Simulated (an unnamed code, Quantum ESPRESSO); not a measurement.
# Quantum ESPRESSO and the unnamed code on the carriers of KMgBr3 (invented, perovskite type), part 4 of 6

Aim: do two plane-wave programs agree on the gap, masses and deformation potentials of KMgBr3 (invented, perovskite type)?

Quantum ESPRESSO 7.5 and the unnamed code; DFT PBE, scalar-relativistic, plane waves, GBRV ultrasoft pseudopotentials (the session's first sound run).

So far, electron density-of-states mass at 300 K (m_e): step 5 (transport from the interpolated bands, Quantum ESPRESSO) 0.268.

**7. Zone-centre phonons and dielectric response, Quantum ESPRESSO**

Polar scattering is set by the two dielectric constants and the longitudinal optical modes, which linear response at the zone centre gives.

This step: DFT PBE, scalar-relativistic, plane waves, GBRV ultrasoft pseudopotentials (Quantum ESPRESSO 7.5).

File ph.in:

```
phonons
&INPUTPH
  prefix = 'x'
  outdir = './tmp'
  fildyn = 'g.dyn'
  tr2_ph = 1.0d-16
  epsil  = .true.
/
0.000000000 0.000000000 0.000000000
```

File scf.in:

```
&CONTROL
  calculation = 'scf'
  prefix      = 'x'
  outdir      = './tmp'
  pseudo_dir  = './pseudo'
  tprnfor     = .true.
  tstress     = .true.
/
&SYSTEM
  ibrav       = 0
  nat         = 5
  ntyp        = 3
  ecutwfc     = 45.0
  ecutrho     = 270.0
  occupations = 'fixed'
  nbnd        = 22
/
&ELECTRONS
  conv_thr         = 1.0d-12
  mixing_beta      = 0.7
  electron_maxstep = 100
/
ATOMIC_SPECIES
 K      39.0983  K.upf
 Mg     24.3050  Mg.upf
 Br     79.9040  Br.upf
CELL_PARAMETERS angstrom
     5.354254915    0.000000000    0.000000000
     0.000000000    5.354254915    0.000000000
     0.000000000    0.000000000    5.354254915
ATOMIC_POSITIONS crystal
 K      0.000000000   0.000000000   0.000000000
 Mg     0.500000000   0.500000000   0.500000000
 Br     0.500000000   0.500000000   0.000000000
 Br     0.500000000   0.000000000   0.500000000
 Br     0.000000000   0.500000000   0.500000000
K_POINTS automatic
 4 4 4 0 0 0
```

On the command line:

```
OMP_NUM_THREADS=1 mpirun -n 4 ph.x -nk 4 -in ph.in > ph.out
```

What it wrote:

```text
[banner, memory and clock lines left out]
Program PHONON v.7.5

     ./tmp/x.save/

     IMPORTANT: XC functional enforced from input :
     Exchange-correlation= PBE
                           (   1   4   3   4   0   0   0)
     Any further DFT definition will be discarded
     Please, verify this is what you really want

     G-vector sticks info

     Reading collected, re-writing distributed wavefunctions in ./tmp/

     Number and degeneracy of irreps per q-point
       N         xq(1)         xq(2)         xq(3)   N irreps
       1   0.000000000   0.000000000   0.000000000       5
        3   3   3   3   3

     Calculation of q =    0.0000000   0.0000000   0.0000000

     phonons

     bravais-lattice index     =            0
     lattice parameter (alat)  =      10.1181  a.u.
     unit-cell volume          =    1035.8425 (a.u.)^3
     number of atoms/cell      =            5
     number of atomic types    =            3
     kinetic-energy cut-off    =      45.0000  Ry
     charge density cut-off    =     270.0000  Ry
     convergence threshold     =      1.0E-16
     beta                      =       0.7000
     number of iterations used =            4
     Exchange-correlation= PBE
                           (   1   4   3   4   0   0   0)

     celldm(1)=   10.11808  celldm(2)=    0.00000  celldm(3)=    0.00000
     celldm(4)=    0.00000  celldm(5)=    0.00000  celldm(6)=    0.00000

     crystal axes: (cart. coord. in units of alat)
               a(1) = (  1.0000  0.0000  0.0000 )
               a(2) = (  0.0000  1.0000  0.0000 )
               a(3) = (  0.0000  0.0000  1.0000 )

     reciprocal axes: (cart. coord. in units 2 pi/alat)
               b(1) = (  1.0000  0.0000  0.0000 )
               b(2) = (  0.0000  1.0000  0.0000 )
               b(3) = (  0.0000  0.0000  1.0000 )

     Atoms inside the unit cell:

     Cartesian axes

     site n.  atom      mass           positions (alat units)
        1  K      39.0983   tau(    1) = (    0.00000    0.00000    0.00000  )
        2  Mg     24.3050   tau(    2) = (    0.50000    0.50000    0.50000  )
        3  Br     79.9040   tau(    3) = (    0.50000    0.50000    0.00000  )
        4  Br     79.9040   tau(    4) = (    0.50000    0.00000    0.50000  )
        5  Br     79.9040   tau(    5) = (    0.00000    0.50000    0.50000  )

     Computing dynamical matrix for
                    q = (   0.0000000   0.0000000   0.0000000 )

     49 Sym.Ops. (with q -> -q+G )

     G cutoff =  700.1641  (  77605 G-vectors)     FFT grid: ( 54, 54, 54)
     G cutoff =  466.7761  (  42211 G-vectors)  smooth grid: ( 45, 45, 45)
     number of k points=    10
                       cart. coord. in units 2pi/alat
        k(    1) = (   0.0000000   0.0000000   0.0000000), wk =   0.0312500
        k(    2) = (   0.0000000   0.0000000   0.2500000), wk =   0.1875000
        k(    3) = (   0.0000000   0.0000000  -0.5000000), wk =   0.0937500
        k(    4) = (   0.0000000   0.2500000   0.2500000), wk =   0.3750000
        k(    5) = (   0.0000000   0.2500000  -0.5000000), wk =   0.3750000
        k(    6) = (   0.0000000  -0.5000000  -0.5000000), wk =   0.0937500
        k(    7) = (   0.2500000   0.2500000   0.2500000), wk =   0.2500000
        k(    8) = (   0.2500000   0.2500000  -0.5000000), wk =   0.3750000
        k(    9) = (   0.2500000  -0.5000000  -0.5000000), wk =   0.1875000
        k(   10) = (  -0.5000000  -0.5000000  -0.5000000), wk =   0.0312500

     PseudoPot. # 1 for K  read from file:
     ./pseudo/K.upf
     Pseudo is Ultrasoft + core correction, Zval =  9.0
     Using radial grid of  841 points,  6 beta functions with:
                l(1) =   0
                l(2) =   0
                l(3) =   1
                l(4) =   1
                l(5) =   2
                l(6) =   2
     Q(r) pseudized with  6 coefficients,  rinner =    1.500   1.500   1.500
                                                       1.500   1.500

     PseudoPot. # 2 for Mg read from file:
     ./pseudo/Mg.upf
     Pseudo is Ultrasoft, Zval = 10.0
     Using radial grid of  821 points,  7 beta functions with:
                l(1) =   0
                l(2) =   0
                l(3) =   0
                l(4) =   1
                l(5) =   1
                l(6) =   2
                l(7) =   2
     Q(r) pseudized with  8 coefficients,  rinner =    1.200   1.200   1.200
                                                       1.200   1.200

     PseudoPot. # 3 for Br read from file:
     ./pseudo/Br.upf
     Pseudo is Ultrasoft + core correction, Zval =  7.0
     Using radial grid of  879 points,  6 beta functions with:
                l(1) =   0
                l(2) =   0
                l(3) =   1
                l(4) =   1
                l(5) =   2
                l(6) =   2
     Q(r) pseudized with  8 coefficients,  rinner =    1.100   1.100   1.100
                                                       1.100   1.100

     Mode symmetry, O_h (m-3m)  point group:

     Electric field:
     Dielectric constant
     Born effective charges as d Force / d E

     Atomic displacements:
     There are    5 irreducible representations

     Representation     1      3 modes -  To be done

     Representation     2      3 modes -  To be done

     Representation     3      3 modes -  To be done

     Representation     4      3 modes -  To be done

     Representation     5      3 modes -  To be done

     Alpha used in Ewald sum =   2.5000

     Electric Fields Calculation

      thresh= 1.000E-02 alpha_mix =  0.700 |ddv_scf|^2 =  8.748E-08

      thresh= 2.958E-05 alpha_mix =  0.700 |ddv_scf|^2 =  7.895E-09

      thresh= 8.885E-06 alpha_mix =  0.700 |ddv_scf|^2 =  6.711E-10

      thresh= 2.591E-06 alpha_mix =  0.700 |ddv_scf|^2 =  1.490E-10

      thresh= 1.221E-06 alpha_mix =  0.700 |ddv_scf|^2 =  6.219E-13

      thresh= 7.886E-08 alpha_mix =  0.700 |ddv_scf|^2 =  4.071E-14

      thresh= 2.018E-08 alpha_mix =  0.700 |ddv_scf|^2 =  4.824E-15

      thresh= 6.946E-09 alpha_mix =  0.700 |ddv_scf|^2 =  7.870E-17

     End of electric fields calculation

          Dielectric constant in cartesian axis

          (       3.179314209       0.000000000       0.000000000 )
          (       0.000000000       3.179314209       0.000000000 )
          (       0.000000000       0.000000000       3.179314209 )

          Effective charges (d Force / dE) in cartesian axis without acoustic sum rule applied (asr)

           atom    1  K     Mean Z*:        1.30548
      Ex  (        1.30548        0.00000        0.00000 )
      Ey  (        0.00000        1.30548        0.00000 )
      Ez  (        0.00000        0.00000        1.30548 )
           atom    2  Mg    Mean Z*:        2.46211
[...]
Ey  (        0.00000       -0.82794        0.00000 )
      Ez  (        0.00000        0.00000       -0.82794 )

          Effective charges Sum: Mean:       -0.00860
             -0.00860        0.00000        0.00000
              0.00000       -0.00860        0.00000
              0.00000        0.00000       -0.00860

          Effective charges (d Force / dE) in cartesian axis with asr applied:
           atom    1  K     Mean Z*:        1.30720
      E*x (        1.30720        0.00000        0.00000 )
      E*y (        0.00000        1.30720        0.00000 )
      E*z (        0.00000        0.00000        1.30720 )
           atom    2  Mg    Mean Z*:        2.46384
      E*x (        2.46384        0.00000        0.00000 )
      E*y (        0.00000        2.46384        0.00000 )
      E*z (        0.00000        0.00000        2.46384 )
           atom    3  Br    Mean Z*:       -1.25701
      E*x (       -0.82622        0.00000        0.00000 )
      E*y (        0.00000       -0.82622        0.00000 )
      E*z (        0.00000        0.00000       -2.11860 )
           atom    4  Br    Mean Z*:       -1.25701
      E*x (       -0.82622        0.00000        0.00000 )
      E*y (        0.00000       -2.11860        0.00000 )
      E*z (        0.00000        0.00000       -0.82622 )
           atom    5  Br    Mean Z*:       -1.25701
      E*x (       -2.11860        0.00000        0.00000 )
      E*y (        0.00000       -0.82622        0.00000 )
      E*z (        0.00000        0.00000       -0.82622 )

     Representation #   1 modes #   1   2   3

     Self-consistent Calculation

      thresh= 1.000E-02 alpha_mix =  0.700 |ddv_scf|^2 =  8.223E-08

      thresh= 2.868E-05 alpha_mix =  0.700 |ddv_scf|^2 =  3.780E-08

      thresh= 1.944E-05 alpha_mix =  0.700 |ddv_scf|^2 =  2.092E-10

      thresh= 1.446E-06 alpha_mix =  0.700 |ddv_scf|^2 =  1.582E-11

      thresh= 3.977E-07 alpha_mix =  0.700 |ddv_scf|^2 =  3.371E-13

      thresh= 5.806E-08 alpha_mix =  0.700 |ddv_scf|^2 =  1.752E-14

      thresh= 1.324E-08 alpha_mix =  0.700 |ddv_scf|^2 =  1.435E-15

      thresh= 3.788E-09 alpha_mix =  0.700 |ddv_scf|^2 =  6.887E-17

     End of self-consistent calculation

     Convergence has been achieved

     Representation #   2 modes #   4   5   6

     Self-consistent Calculation

[...]
End of self-consistent calculation

     Convergence has been achieved

     Representation #   3 modes #   7   8   9

     Self-consistent Calculation

[...]
End of self-consistent calculation

     Convergence has been achieved

     Representation #   4 modes #  10  11  12

     Self-consistent Calculation

[...]
thresh= 4.282E-09 alpha_mix =  0.700 |ddv_scf|^2 =  1.372E-16

      thresh= 1.171E-09 alpha_mix =  0.700 |ddv_scf|^2 =  3.028E-18

     End of self-consistent calculation

     Convergence has been achieved

     Representation #   5 modes #  13  14  15

     Self-consistent Calculation

      thresh= 1.000E-02 alpha_mix =  0.700 |ddv_scf|^2 =  3.055E-08

      thresh= 1.748E-05 alpha_mix =  0.700 |ddv_scf|^2 =  2.205E-09

      thresh= 4.695E-06 alpha_mix =  0.700 |ddv_scf|^2 =  6.722E-11

      thresh= 8.199E-07 alpha_mix =  0.700 |ddv_scf|^2 =  7.551E-13

      thresh= 8.690E-08 alpha_mix =  0.700 |ddv_scf|^2 =  8.288E-16

      thresh= 2.879E-09 alpha_mix =  0.700 |ddv_scf|^2 =  3.294E-17

     End of self-consistent calculation

     Convergence has been achieved

     Number of q in the star =    1
     List of q in the star:
          1   0.000000000   0.000000000   0.000000000

          Dielectric constant in cartesian axis

          (       3.179314209       0.000000000       0.000000000 )
          (       0.000000000       3.179314209       0.000000000 )
          (       0.000000000       0.000000000       3.179314209 )

          Effective charges (d Force / dE) in cartesian axis without acoustic sum rule applied (asr)

           atom    1  K     Mean Z*:        1.30548
      Ex  (        1.30548        0.00000        0.00000 )
      Ey  (        0.00000        1.30548        0.00000 )
      Ez  (        0.00000        0.00000        1.30548 )
           atom    2  Mg    Mean Z*:        2.46211
      Ex  (        2.46211        0.00000        0.00000 )
      Ey  (        0.00000        2.46211        0.00000 )
      Ez  (        0.00000        0.00000        2.46211 )
           atom    3  Br    Mean Z*:       -1.25873
      Ex  (       -0.82794        0.00000        0.00000 )
      Ey  (        0.00000       -0.82794        0.00000 )
      Ez  (        0.00000        0.00000       -2.12032 )
           atom    4  Br    Mean Z*:       -1.25873
      Ex  (       -0.82794        0.00000        0.00000 )
      Ey  (        0.00000       -2.12032        0.00000 )
      Ez  (        0.00000        0.00000       -0.82794 )
           atom    5  Br    Mean Z*:       -1.25873
      Ex  (       -2.12032        0.00000        0.00000 )
      Ey  (        0.00000       -0.82794        0.00000 )
      Ez  (        0.00000        0.00000       -0.82794 )

          Effective charges Sum: Mean:       -0.00860
             -0.00860        0.00000        0.00000
              0.00000       -0.00860        0.00000
              0.00000        0.00000       -0.00860

          Effective charges (d Force / dE) in cartesian axis with asr applied:
           atom    1  K     Mean Z*:        1.30720
      E*x (        1.30720        0.00000        0.00000 )
      E*y (        0.00000        1.30720        0.00000 )
      E*z (        0.00000        0.00000        1.30720 )
           atom    2  Mg    Mean Z*:        2.46384
      E*x (        2.46384        0.00000        0.00000 )
      E*y (        0.00000        2.46384        0.00000 )
      E*z (        0.00000        0.00000        2.46384 )
           atom    3  Br    Mean Z*:       -1.25701
      E*x (       -0.82622        0.00000        0.00000 )
      E*y (        0.00000       -0.82622        0.00000 )
      E*z (        0.00000        0.00000       -2.11860 )
           atom    4  Br    Mean Z*:       -1.25701
      E*x (       -0.82622        0.00000        0.00000 )
      E*y (        0.00000       -2.11860        0.00000 )
      E*z (        0.00000        0.00000       -0.82622 )
           atom    5  Br    Mean Z*:       -1.25701
      E*x (       -2.11860        0.00000        0.00000 )
      E*y (        0.00000       -0.82622        0.00000 )
      E*z (        0.00000        0.00000       -0.82622 )

     Diagonalizing the dynamical matrix

     q = (    0.000000000   0.000000000   0.000000000 )

 **************************************************************************
     freq (    1) =      -0.197140 [THz] =      -6.575897 [cm-1]
     freq (    2) =      -0.197140 [THz] =      -6.575897 [cm-1]
     freq (    3) =      -0.197140 [THz] =      -6.575897 [cm-1]
     freq (    4) =       0.898734 [THz] =      29.978538 [cm-1]
     freq (    5) =       0.898734 [THz] =      29.978538 [cm-1]
     freq (    6) =       0.898734 [THz] =      29.978538 [cm-1]
     freq (    7) =       1.308926 [THz] =      43.661074 [cm-1]
     freq (    8) =       1.308926 [THz] =      43.661074 [cm-1]
     freq (    9) =       1.308926 [THz] =      43.661074 [cm-1]
     freq (   10) =       2.497441 [THz] =      83.305669 [cm-1]
     freq (   11) =       2.497441 [THz] =      83.305669 [cm-1]
     freq (   12) =       2.497441 [THz] =      83.305669 [cm-1]
     freq (   13) =       5.620408 [THz] =     187.476638 [cm-1]
     freq (   14) =       5.620408 [THz] =     187.476638 [cm-1]
     freq (   15) =       5.620408 [THz] =     187.476638 [cm-1]
 **************************************************************************

     Mode symmetry, O_h (m-3m)  point group:

     freq (   1-   3) =         -6.6  [cm-1]   --> T_1u G_15  G_4- I
     freq (   4-   6) =         30.0  [cm-1]   --> T_1u G_15  G_4- I
     freq (   7-   9) =         43.7  [cm-1]   --> T_2u G_25  G_5-
     freq (  10-  12) =         83.3  [cm-1]   --> T_1u G_15  G_4- I
     freq (  13-  15) =        187.5  [cm-1]   --> T_1u G_15  G_4- I
```

Hardware: 4 MPI ranks of Intel Xeon Platinum 8488C (Sapphire Rapids), shared host.

ε∞:

```
3.18 0.00 0.00
0.00 3.18 0.00
0.00 0.00 3.18
```

Born charge (rows field, columns displacement), before the sum rule (e), principal values of the symmetric part by kind of site:

```
atom  atoms with these values    low  middle   high   mean
  K1                        1   1.31    1.31   1.31   1.31
 Mg2                        1   2.46    2.46   2.46   2.46
 Br3                        3  -2.12   -0.83  -0.83  -1.26
```

In full for Mg2:

```
2.46 0.00 0.00
0.00 2.46 0.00
0.00 0.00 2.46
```

Normalised displacements of the dynamical-matrix file; no sum rule. Modes at Γ, with each element's share of the kinetic energy (negative means imaginary):

```
mode  frequency (cm⁻¹)          symmetry  K %  Mg %  Br %
   1              -6.6  T_1u G_15 G_4- I   11     8    81
   2              -6.6  T_1u G_15 G_4- I   11     8    81
   3              -6.6  T_1u G_15 G_4- I   11     8    81
   4              30.0  T_1u G_15 G_4- I   87     0    13
   5              30.0  T_1u G_15 G_4- I   87     0    13
   6              30.0  T_1u G_15 G_4- I   87     0    13
   7              43.7    T_2u G_25 G_5-    0     0   100
   8              43.7    T_2u G_25 G_5-    0     0   100
   9              43.7    T_2u G_25 G_5-    0     0   100
  10              83.3  T_1u G_15 G_4- I    2    34    64
  11              83.3  T_1u G_15 G_4- I    2    34    64
  12              83.3  T_1u G_15 G_4- I    2    34    64
  13             187.5  T_1u G_15 G_4- I    0    57    43
  14             187.5  T_1u G_15 G_4- I    0    57    43
  15             187.5  T_1u G_15 G_4- I    0    57    43
```

Displacements in mode 6 (30.0 cm⁻¹), the largest set to 1:
```
K1   0.85  1.00  0.00
Mg2  0.00 -0.01  0.00
Br3 -0.15 -0.18  0.00
Br4 -0.15 -0.08  0.00
Br5 -0.07 -0.18  0.00
```

Displacements in mode 11 (83.3 cm⁻¹), the largest set to 1:
```
K1   0.05  0.01 -0.18
Mg2 -0.28 -0.04  1.00
Br3  0.11  0.01  0.53
Br4  0.11 -0.02 -0.38
Br5 -0.15  0.01 -0.38
```

The ε∞ is isotropic, 3.18. Mean Born charge (rows field, columns displacement), before the sum rule: K1 1.31, Mg2 2.46, Br3 -1.26 e.

[end of part 4 of 6]

[Launcher and loader lines and one remark on files are left out of these logs.]

[Logs are printed without paths, hosts, clocks, repeated set-up lines and the standing remarks that a program may print on its own settings, such as how far it seeks lower states.]

[Hosts, paths, dates, database ids (printed as entryN), source tags and the programs' standing remarks are cut or masked in the printed files.]
